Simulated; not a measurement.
# Stack of 1T-GeTe2 under 1T-VSeTe, upper layer turned by 180° in a perpendicular field

Aim: how the stack of 1T-GeTe2 under 1T-VSeTe, upper layer turned by 180° screens a field along its normal, and what the field does to its bands. A positive field points along +c.

Calculated with an electronic-structure code; plane-wave DFT, PBE+U-D4, built-in PAW.

### 1. Starting point

The cell holds 6 atoms: 3 Te, 1 Ge, 1 V and 1 Se. Cell: a = 3.502 Å, b = 3.502 Å, c = 50.393 Å, α = 90.0°, β = 90.0°, γ = 120.0°. Regions: layer 1: 1T-GeTe2, 3 atoms (2 Te and 1 Ge); layer 2: 1T-VSeTe, 3 atoms (1 Te, 1 V and 1 Se). Vacuum lies along c.

Coordinates:

```cif
data_structure
_symmetry_space_group_name_H-M 'P 1'
_symmetry_Int_Tables_number 1
_cell_length_a 3.5020
_cell_length_b 3.5020
_cell_length_c 50.3932
_cell_angle_alpha 90.000
_cell_angle_beta 90.000
_cell_angle_gamma 120.000
_cell_volume 535.21
loop_
_atom_site_label
_atom_site_type_symbol
_atom_site_fract_x
_atom_site_fract_y
_atom_site_fract_z
_atom_site_occupancy
Te1 Te 0.66667 0.33333 0.40382 1
Ge2 Ge 0.00000 0.00000 0.43172 1
Te3 Te 0.33333 0.66667 0.45961 1
Te4 Te 0.66667 0.33333 0.52509 1
V5 V 0.33333 0.66667 0.56331 1
Se6 Se 0.00000 0.00000 0.59618 1
```

### 2. Relaxing the slab

The starting cell is a guess, so the in-plane lattice and the atoms are relaxed first, with the slab cut off from its images along the normal.

The input, input.yaml:

```yaml
crystal:
  lattice:
    - [3.50197, 0.0, 0.0]
    - [-1.750985, 3.0327949833, 0.0]
    - [0.0, 0.0, 50.3932383971]
  atoms:
    - { symbol: Te, position: [0.6666666667, 0.3333333333, 0.4038240178] }
    - { symbol: Ge, position: [0.0, 0.0, 0.4317165772] }
    - { symbol: Te, position: [0.3333333333, 0.6666666667, 0.4596091366] }
    - { symbol: Te, position: [0.6666666667, 0.3333333333, 0.5250941125] }
    - { symbol: V, position: [0.3333333333, 0.6666666667, 0.5633144426], spin: 1.0 }
    - { symbol: Se, position: [0.0, 0.0, 0.5961759822] }
  periodic: [true, true, false]
magnetization:
  spin_polarized: true
kpoints:
  mp_grid: { grid: [12, 12, 1] }
hamiltonian:
  xc: pbe
  dispersion: d4
  hubbard: { sites: [{ species: V, l: d, u_eff: 3.0 }] }
scf:
  occupations: { method: fermi_dirac, width: 0.05 }
  convergence: { dr2_threshold: 1.0e-09 }
relax:
  f_tol: 0.004
  max_steps: 90
  cell: {}
output:
  write_potential: true
  write_density: true
  volumetric_format: npy
```

On the command line:

```bash
$ dft run input.yaml --threads 4 --pin off --max-ram 12288MiB --backend cpu --events-out ev --progress --plain --runs-dir out
```

Numbers of over 12 decimals in the logs are rounded to 6 here.

The log of the run:

```text
Warning: relax.cell: scf.convergence.dr2_threshold = 1e-9 eV is looser than the 1.54709496861e-10 eV advised for a relaxation that steers and ends on the stress (1e-10 eV for each atom of the cell: 6, times the square of relax.cell.stress_2d_tol = 0.05 N/m over 19.7 Å (the atoms' height at the walk's start and 5 Å past either face), 2.539e-2 GPa, over a crystal's default 0.05). What an SCF threshold leaves in a stress goes as its square root, and in the free energy as the threshold itself, and one threshold admits the most on a small cell: [figures from the program's tests cut] Set scf.convergence.dr2_threshold to 1.54709496861e-10 eV or tighter. [rest of the remark cut]
Te: projections on atomic orbitals take those of the free atom [Kr] 4d10 5s2 5p4, of charge +0.00 (hamiltonian.pseudopotentials.projection_atoms); the dataset's partial waves leave at most 7.8e-6 of an orbital's norm unspanned inside its sphere
Ge: projections on atomic orbitals take those of the free atom [Ar] 3d10 4s2 4p2, of charge +0.00 (hamiltonian.pseudopotentials.projection_atoms); the dataset's partial waves leave at most 1.2e-6 of an orbital's norm unspanned inside its sphere
V: projections on atomic orbitals take those of the free atom [Ne] 3s2 3p6 3d3 4s2, of charge +0.00 (hamiltonian.pseudopotentials.projection_atoms); the dataset's partial waves leave at most 5.8e-7 of an orbital's norm unspanned inside its sphere
Se: projections on atomic orbitals take those of the free atom [Ar] 3d10 4s2 4p4, of charge +0.00 (hamiltonian.pseudopotentials.projection_atoms); the dataset's partial waves leave at most 2.3e-6 of an orbital's norm unspanned inside its sphere
Engine: dft, aarch64-unknown-linux-gnu
Pseudopotentials: kind: paw
Pseudopotential: Te, paw, valence charge 16, recommended cutoff 420 eV (normal), Te.paw
Pseudopotential: Ge, paw, valence charge 14, recommended cutoff 420 eV (normal), Ge.paw
Pseudopotential: V, paw, valence charge 13, recommended cutoff 420 eV (normal), V.paw
Pseudopotential: Se, paw, valence charge 16, recommended cutoff 420 eV (normal), Se.paw
Functional definition: PBE
  parameter kappa = 0.804
  parameter beta = 0.066725
  exchange = pbe_x(kappa = kappa, mu = beta*pi^2/3)
  correlation = pbe_c(beta = beta)
Crystal: 6 atoms, lattice volume = 535.214 Å³
Basis set: ecut = 420 eV, 10387 PW (Γ), exchange–correlation on 48×48×720 points (8 copies of the dense FFT grid, shifted against one another)
Bands: 56, of which v1, the nominal top of the filled ones, is band 46 counted from 1 (45 counted from 0)
Symmetry: 6 space group operations
Space group: P3m1 (ITA 156), of the structure as read, at distance tolerance 8.1e-5 Å
Magnetic group: BNS 156.49 (UNI 1279), of the structure as read, at distance tolerance 8.1e-5 Å
k-points: 19 of 144 (time reversal used)
Non-local potential: Te, projectors of the file, l = 0: 2, l = 1: 2, l = 2: 2, l = 3: 2
Non-local potential: Ge, projectors of the file, l = 0: 2, l = 1: 2, l = 2: 3, l = 3: 1
Non-local potential: V, projectors of the file, l = 0: 3, l = 1: 2, l = 2: 3, l = 3: 1
Non-local potential: Se, projectors of the file, l = 0: 2, l = 1: 2, l = 2: 3, l = 3: 1
PAW form: soft (Blöchl's): semilocal exchange-correlation on the pseudo side does not see the compensation charge
PAW one-centre angular grid: Te, 590 points (default); XC on 64 Gauss nodes
PAW one-centre angular grid: Ge, 590 points (default); XC on 64 Gauss nodes
PAW one-centre angular grid: V, 590 points (default); XC on 64 Gauss nodes
PAW one-centre angular grid: Se, 590 points (default); XC on 64 Gauss nodes
Initial density: superposition of atomic densities (neutral atoms: chi_scale 0, normalization atom)
Starting moments: Σ|m| = 1 μB on 1 of 6 sites
Initial wavefunctions: pseudopotential atomic-orbital guess
Functional: x = pbe(κ = 0.804, μ = 0.219515), c = pbe(β = 0.066725)
SCF iter   1: F=—  HF=-33613.862194 eV  |F-HF|=—  |Δ(HF+E_count)|=         —  Δρ=9.53e-3 (↑8.34e-3 ↓9.53e-3)  dr2=8.82e0  dr2_m=1.67e-1  M=1.165 μB ∫|m|=1.715 μB  β_m=1.00  ethr=3.10e-3  ⟨swp⟩=17.6  Hψ=13880  notcnv=0  defer=21
preconditioner: auto → none  [metal: Δε(μ)=0.013 eV  Ē_g=8.681 eV  σ=0.050 eV  W_gap=0.07  n_scr=32 (ndim 8)  ℏωp=9.2 eV  f_vac=0.729  D(μ)=4.72/eV (n_scr^D=20)  sad-step TF]
SCF iter   2: F=—  HF=-33613.935551 eV  |F-HF|=—  |Δ(HF+E_count)|=   7.34e-2  Δρ=1.19e-2 (↑1.19e-2 ↓6.25e-3)  dr2=1.32e1  dr2_m=2.60e-1  M=1.670 μB ∫|m|=2.398 μB  β_m=1.00  ethr=3.10e-3  ⟨swp⟩=2.7  Hψ=3246  notcnv=0  defer=85
SCF iter   3: F=—  HF=-33674.233885 eV  |F-HF|=—  |Δ(HF+E_count)|=    6.03e1  Δρ=7.05e-2 (↑7.05e-2 ↓3.90e-2)  dr2=5.92e3  dr2_m=2.75e0  M=0.025 μB ∫|m|=0.125 μB  β_m=0.30  ethr=3.10e-3  ⟨swp⟩=20.6  Hψ=17162  notcnv=1  defer=192
SCF iter   4: F=—  HF=-33614.805749 eV  |F-HF|=—  |Δ(HF+E_count)|=    5.94e1  Δρ=1.88e-2 (↑1.88e-2 ↓1.25e-2)  dr2=1.53e1  dr2_m=6.19e-2  M=1.003 μB ∫|m|=1.533 μB  β_m=0.30  ethr=3.10e-3  ⟨swp⟩=10.2  Hψ=10522  notcnv=0  defer=119
SCF iter   5: F=—  HF=-33614.151308 eV  |F-HF|=—  |Δ(HF+E_count)|=   6.54e-1  Δρ=1.36e-2 (↑1.36e-2 ↓1.04e-2)  dr2=1.60e1  dr2_m=1.61e-2  M=1.017 μB ∫|m|=1.591 μB  β_m=1.00  ethr=3.10e-3  ⟨swp⟩=7.2  Hψ=4466  notcnv=0  defer=114
SCF iter   6: F=—  HF=-33613.767058 eV  |F-HF|=—  |Δ(HF+E_count)|=   3.84e-1  Δρ=9.12e-3 (↑4.80e-3 ↓9.12e-3)  dr2=4.75e0  dr2_m=2.66e-2  M=1.122 μB ∫|m|=1.818 μB  β_m=1.00  ethr=3.10e-3  ⟨swp⟩=4.7  Hψ=3756  notcnv=0  defer=121
SCF iter   7: F=—  HF=-33613.749084 eV  |F-HF|=—  |Δ(HF+E_count)|=   1.80e-2  Δρ=6.26e-3 (↑1.72e-3 ↓6.26e-3)  dr2=1.08e0  dr2_m=3.42e-2  M=1.250 μB ∫|m|=2.077 μB  β_m=1.00  ethr=3.10e-3  ⟨swp⟩=2.8  Hψ=2909  notcnv=0  defer=117
SCF iter   8: F=—  HF=-33613.817671 eV  |F-HF|=—  |Δ(HF+E_count)|=   6.86e-2  Δρ=5.92e-3 (↑5.92e-3 ↓2.49e-3)  dr2=3.07e-1  dr2_m=8.34e-2  M=1.473 μB ∫|m|=2.418 μB  β_m=1.00  ethr=1.19e-3  ⟨swp⟩=3.3  Hψ=3569  notcnv=0  defer=124
SCF iter   9: F=—  HF=-33613.991135 eV  |F-HF|=—  |Δ(HF+E_count)|=   1.73e-1  Δρ=8.10e-3 (↑8.10e-3 ↓1.10e-3)  dr2=3.75e0  dr2_m=6.79e-2  M=1.694 μB ∫|m|=2.699 μB  β_m=1.00  ethr=3.37e-4  ⟨swp⟩=4.4  Hψ=3142  notcnv=0  defer=125
SCF iter  10: F=—  HF=-33614.097658 eV  |F-HF|=—  |Δ(HF+E_count)|=   1.07e-1  Δρ=5.70e-3 (↑5.70e-3 ↓2.53e-3)  dr2=1.66e0  dr2_m=1.31e-2  M=1.732 μB ∫|m|=2.794 μB  β_m=1.00  ethr=3.37e-4  ⟨swp⟩=4.4  Hψ=3124  notcnv=0  defer=124
SCF iter  11: F=—  HF=-33614.758292 eV  |F-HF|=—  |Δ(HF+E_count)|=   6.61e-1  Δρ=2.17e-2 (↑2.17e-2 ↓3.76e-3)  dr2=2.00e1  dr2_m=4.40e-1  M=1.109 μB ∫|m|=2.116 μB  β_m=0.30  ethr=3.37e-4  ⟨swp⟩=8.2  Hψ=5908  notcnv=0  defer=111
[...]
SCF iter  34: F=—  HF=-33617.146656 eV  |F-HF|=—  |Δ(HF+E_count)|=   3.71e-7  Δρ=5.75e-6 (↑5.75e-6 ↓5.08e-6)  dr2=8.30e-6  dr2_m=3.53e-8  M=1.728 μB ∫|m|=2.714 μB  β_m=0.20  ethr=1.80e-8  ⟨swp⟩=2.7  Hψ=2578  notcnv=0  defer=80
SCF iter  35: F=—  HF=-33617.146655 eV  |F-HF|=—  |Δ(HF+E_count)|=   4.39e-7  Δρ=3.36e-6 (↑3.36e-6 ↓2.58e-6)  dr2=1.10e-6  dr2_m=3.06e-8  M=1.728 μB ∫|m|=2.714 μB  β_m=0.18  ethr=9.13e-9  ⟨swp⟩=2.1  Hψ=2724  notcnv=0  defer=80
SCF iter  36: F=—  HF=-33617.146655 eV  |F-HF|=—  |Δ(HF+E_count)|=   4.38e-8  Δρ=2.39e-6 (↑2.39e-6 ↓1.53e-6)  dr2=5.57e-7  dr2_m=1.49e-8  M=1.728 μB ∫|m|=2.714 μB  β_m=0.24  ethr=1.21e-9  ⟨swp⟩=2.0  Hψ=2788  notcnv=0  defer=80
SCF iter  37: F=—  HF=-33617.146655 eV  |F-HF|=—  |Δ(HF+E_count)|=   6.13e-8  Δρ=1.53e-6 (↑1.53e-6 ↓8.85e-7)  dr2=2.75e-7  dr2_m=5.27e-9  M=1.727 μB ∫|m|=2.714 μB  β_m=0.23  ethr=6.12e-10  ⟨swp⟩=1.8  Hψ=2400  notcnv=0  defer=80
SCF iter  38: F=—  HF=-33617.146655 eV  |F-HF|=—  |Δ(HF+E_count)|=   2.35e-8  Δρ=1.37e-6 (↑1.37e-6 ↓6.50e-7)  dr2=4.98e-7  dr2_m=2.41e-9  M=1.727 μB ∫|m|=2.714 μB  β_m=0.18  ethr=3.03e-10  ⟨swp⟩=2.0  Hψ=2609  notcnv=0  defer=80
SCF iter  39: F=—  HF=-33617.146655 eV  |F-HF|=—  |Δ(HF+E_count)|=   4.31e-9  Δρ=6.13e-7 (↑6.13e-7 ↓4.62e-7)  dr2=1.36e-8  dr2_m=8.12e-10  M=1.727 μB ∫|m|=2.714 μB  β_m=0.18  ethr=3.03e-10  ⟨swp⟩=1.8  Hψ=2351  notcnv=0  defer=80
SCF iter  40: F=—  HF=-33617.146655 eV  |F-HF|=—  |Δ(HF+E_count)|=  7.42e-10  Δρ=3.42e-7 (↑3.42e-7 ↓2.38e-7)  dr2=2.16e-9  dr2_m=3.01e-10  M=1.727 μB ∫|m|=2.714 μB  β_m=0.23  ethr=1.49e-11  ⟨swp⟩=2.2  Hψ=2935  notcnv=0  defer=80
SCF iter  41: F=—  HF=-33617.146655 eV  |F-HF|=—  |Δ(HF+E_count)|=  7.79e-10  Δρ=2.09e-7 (↑2.09e-7 ↓1.63e-7)  dr2=2.75e-9  dr2_m=1.00e-10  M=1.727 μB ∫|m|=2.714 μB  β_m=0.18  ethr=2.37e-12  ⟨swp⟩=3.0  Hψ=4020  notcnv=0  defer=80
SCF iter  42: F=-33617.146655 eV  HF=-33617.146655 eV  |F-HF|=3.57e-10  |Δ(HF+E_count)|=  6.55e-11  Δρ=1.33e-7 (↑1.33e-7 ↓9.25e-8)  dr2=1.56e-10  dr2_m=5.73e-11  M=1.727 μB ∫|m|=2.714 μB  ethr=1.10e-12  ⟨swp⟩=2.0  Hψ=5542  notcnv=0
SCF 1 converged in 42 iterations: F = -33617.146655 eV  dr2 = 1.56e-10
Symmetry: 2 space group operations
k-points: 43 of 144 (time reversal used)
Initial density: read from a saved state, or passed on in memory by an earlier SCF of this step, an earlier step, the calling program or the single point that the run made first
Initial wavefunctions: those read from a saved state, or passed on in memory by an earlier step or the calling program
iter 1 solved again at ethr=1.00e-12 eV; its pass at ethr=1.10e-6 eV (dr2=1.55e-10 eV) is discarded
SCF iter   1: F=—  HF=-33617.146655 eV  |F-HF|=—  |Δ(HF+E_count)|=         —  Δρ=1.34e-7 (↑1.34e-7 ↓9.27e-8)  dr2=1.55e-10  dr2_m=5.77e-11  M=1.727 μB ∫|m|=2.714 μB  ethr=1.00e-12  ⟨swp⟩=1.7  Hψ=27035  notcnv=0
preconditioner: auto → none  [metal: Δε(μ)=0.056 eV  Ē_g=8.088 eV  σ=0.050 eV  W_gap=0.26  n_scr=62 (ndim 8)  ℏωp=8.8 eV  f_vac=0.725  D(μ)=4.14/eV (n_scr^D=18)]
SCF iter   2: F=—  HF=-33617.221790 eV  |F-HF|=—  |Δ(HF+E_count)|=   7.51e-2  Δρ=3.55e-3 (↑3.55e-3 ↓1.30e-3)  dr2=5.98e0  dr2_m=1.18e-2  M=1.515 μB ∫|m|=2.689 μB  ethr=1.10e-6  ⟨swp⟩=2.0  Hψ=22307  notcnv=0
SCF iter   3: F=—  HF=-33617.145422 eV  |F-HF|=—  |Δ(HF+E_count)|=   7.64e-2  Δρ=2.59e-4 (↑2.59e-4 ↓1.33e-4)  dr2=1.95e-2  dr2_m=6.88e-5  M=1.716 μB ∫|m|=2.713 μB  ethr=1.10e-6  ⟨swp⟩=1.7  Hψ=16792  notcnv=0
SCF iter   4: F=—  HF=-33617.146661 eV  |F-HF|=—  |Δ(HF+E_count)|=   1.24e-3  Δρ=2.75e-5 (↑2.75e-5 ↓1.20e-5)  dr2=2.91e-4  dr2_m=6.00e-7  M=1.729 μB ∫|m|=2.714 μB  ethr=1.10e-6  ⟨swp⟩=1.0  Hψ=10945  notcnv=0
a single-point calculation of the run's input, under the relaxation's own `scf.mixing.negative_modes` where the relaxation goes by `scf.lower_state_search: light` itself or types `scf.max_iter`, was made at the relaxed geometry, from the atoms, in 46 SCF iterations in all. It converged +0.0 meV from the relaxation's final energy, with moments (0.01, 0.00, 0.00, -0.16, 1.88, -0.17 Bohr magnetons, atom by atom), which does not count as lower, and the relaxation's result stands. No further magnetic order was relaxed to its end, and one can end lower (see `relax.adjacent_minimum`).
SCF converged after 23 iterations
an eigenvalue changed by more than its tolerance at an iteration that met the thresholds in force, so the SCF went on 4 times, its first undamped step at iteration 17: the last check found none over its tolerance
Magnetization: 1.7274 μB (46.3637 up, 44.6363 down)
Absolute magnetization: 2.7028 μB (∫|ρ↑−ρ↓|, with the PAW one-centre terms)
Spin contamination: 0.3454 ħ² per cell (⟨S²⟩ above its minimum at these occupations)
Per-site moments (μB) at R_I (Å): [(0.00666231, 1.156904), (0.00325689, 1.155658), (0.0045874, 1.155658), (-0.160806, 1.179455), (1.880728, 1.037183), (-0.167216, 1.037183)]
Free energy (F): -33617.146655 eV
Harris-Foulkes:  -33617.146655 eV  (|F-HF|=1.89e-10)
Internal energy: -33617.112260 eV  (E = F + TS)
E sigma→0 (E₀):  -33617.129458 eV
Entropy (-TS):   -0.034396 eV (-5.733 meV/atom)
Fermi energy:    -5.273987 eV
--- Per-component energies (eV) ---
  E_band       = -2805.911717
  E_kinetic    = 1104.283620
  E_local      = -543979.475983  (includes V_loc(G=0)·N_el)
  E_nonlocal   = -1152.785658
  E_hartree    = 271645.418446
  E_xc         = -681.690539
  E_vxc        = -638.468463  (∫ρ·V_xc dr)
  E_hubbard    = 1.969673  (on-site DFT+U / exact-exchange correction)
  E_vhub       = -1.562686  (the Hubbard potential's part of the band-sum identity)
  E_paw        = -19029.949602  (= ΣΔE_a)
  E_vpaw       = -1428.739254  (= ΣTr[D̂ρ^β])
  E_aug_tail   = -0.000570  (compensation charges beyond the density's cutoff)
  E_ewald      = 258477.393283
  E_disp       = -2.274932  (pairwise vdW)
  E_smearing   = -0.034396  (= −TS)
  E_closure    = 0.000000  (closes the sum)
  Σ components = -33617.146655   (vs F -33617.146655, Δ=0.00e0)
--- Forces (eV/Å), atoms counted from 1 ---
  atom   1  Te     0.00000000     0.00000000     0.00053220
  atom   2  Ge     0.00000000    -0.00000000     0.00369868
  atom   3  Te     0.00000000     0.00000000    -0.00256161
  atom   4  Te     0.00000000    -0.00000000    -0.00089453
  atom   5  V      0.00000000    -0.00000000     0.00233502
  atom   6  Se    -0.00000000     0.00000000    -0.00310907
  max |Σ_I F_I| component: 6.86e-7 eV/Å
--- 2D stress c σ (N/m, compression-positive) ---
       -0.006013      -0.000000      -0.000000
       -0.000000      -0.006013      -0.000000
       -0.000000      -0.000000      -0.000000
  P = ½ c Tr σ = -0.0060 N/m
--- Band table (eV; the first three rows and the last of 38) ---
  k-point 0 ↑: bands = [... 42 lower, -5.0380, -4.4566, -4.4566, -3.9131, -3.9116, -3.9116, -3.8984, -2.0196, ... 6 higher]
  k-point 1 ↑: bands = [... 42 lower, -5.3641, -5.0382, -4.6025, -4.4504, -3.9723, -3.7334, -3.4934, -2.4219, ... 6 higher]
  k-point 2 ↑: bands = [... 42 lower, -5.9427, -5.7254, -5.4148, -4.6498, -4.1705, -3.9632, -3.6619, -2.9564, ... 6 higher]
  k-point 18 ↓: bands = [... 42 lower, -6.8938, -6.6704, -6.4855, -5.7563, -2.6743, -2.5064, -2.2703, -2.0604, ... 6 higher]
  the weakly bound empty levels are not read free of the cell's end (hubbard_term)
--- Relaxed structure (8 steps of the walk, 8 accepted, 1 SCFs on fresh bases) ---
  F+E_penalty+E_count = -33617.14665545 eV   max|allowed force component| = 3.699e-3 eV/Å   (the final SCF, on the basis selected at the relaxed cell)
  cell:  # Å, volume = 590.7421 Å³
    - [3.679150, -1.311395450240207e-17, 0]
    - [-1.839575, 3.186237, 0]
    - [0, 0, 50.3932383971]
  atoms:
    - { symbol: Te, position: [0.666667, 0.333333, 0.393677] }
    - { symbol: Ge, position: [-9.043031820429129e-19, 0, 0.430018] }
    - { symbol: Te, position: [0.333333, 0.666667, 0.466268] }
    - { symbol: Te, position: [0.666667, 0.333333, 0.529037] }
    - { symbol: V, position: [0.333333, 0.666667, 0.567018] }
    - { symbol: Se, position: [-1.3100303033004342e-18, 0, 0.593716] }
```

The job ended after 19 min (4 threads of Arm Neoverse V1, shared host; peak memory 5.6 GiB; 73 min of CPU time).

The steps of the relaxation:

| step | energy less that of the first step (eV) | largest force component (eV/Å) | volume (Å³) |
| --- | --- | --- | --- |
| 1 | 0.0000 | 6.3593 | 535.21 |
| 2 | -1.9125 | 2.6223 | 542.94 |
| 3 | -2.6847 | 1.0256 | 579.69 |
| 4 | -2.8214 | 0.4767 | 587.13 |
| 5 | -2.8552 | 0.0548 | 593.28 |
| 6 | -2.8560 | 0.0107 | 592.27 |
| 7 | -2.8562 | 0.0027 | 591.69 |
| 8 | -2.8563 | 0.0036 | 590.74 |
| 9* | -2.8598 | 0.0037 | 590.74 |
| 9* | -2.8598 | 0.0037 | 590.74 |

Relaxation steps marked * repeat the geometry before them on a plane-wave basis chosen anew for their cell, so energy and pressure can jump there.

| cell as run | before | after | change |
| --- | --- | --- | --- |
| a (Å) | 3.502 | 3.679 | +5.1 % |
| b (Å) | 3.502 | 3.679 | +5.1 % |

The atoms that moved most (Å, along periodic axes as changes of fractional coordinates times the final cell, across vacuum about the mean position):

| atom | dx | dy | dz | length |
| --- | --- | --- | --- | --- |
| Te1 | 0.000 | 0.000 | -0.511 | 0.511 |
| Te3 | 0.000 | 0.000 | 0.336 | 0.336 |
| Te4 | 0.000 | 0.000 | 0.199 | 0.199 |
| V5 | 0.000 | 0.000 | 0.187 | 0.187 |
| Se6 | 0.000 | 0.000 | -0.124 | 0.124 |
| Ge2 | 0.000 | 0.000 | -0.086 | 0.086 |

Final coordinates:

```xyz
6
Lattice="3.6792 0.0000 0.0000 -1.8396 3.1862 0.0000 0.0000 0.0000 50.3932" Properties=species:S:1:pos:R:3
Te    1.8396    1.0621   19.8387
Ge    0.0000    0.0000   21.6700
Te    0.0000    2.1242   23.4967
Te    1.8396    1.0621   26.6599
V     0.0000    2.1242   28.5739
Se    0.0000    0.0000   29.9193
```

This step gave:

- energy at zero smearing: -33617.1295 eV
- total moment: 1.727 μB
- site moments: 0.006662, 0.003257, 0.004587, -0.1608, 1.881, -0.1672 μB

Site moment by atom:

| atom | site moment (μB) |
| --- | --- |
| Te1 | 0.01 |
| Ge2 | 0.00 |
| Te3 | 0.00 |
| Te4 | -0.16 |
| V5 | 1.88 |
| Se6 | -0.17 |

The lattice constant a goes from 3.502 to 3.679 Å.

(Part 1 of 4 ends here.)

[Logs are printed without paths, hosts, clocks, repeated set-up lines and the standing remarks that a program may print on its own settings, such as how far it seeks lower states.]

[Hosts, paths, dates, database ids (printed as entryN), source tags and the programs' standing remarks are cut or masked in the printed files.]

[Maps of the electrostatic potential energy from the program leave out the sawtooth potential of an applied field or a dipole correction, so their vacuum need not be flat; planar profiles and work functions include it.]
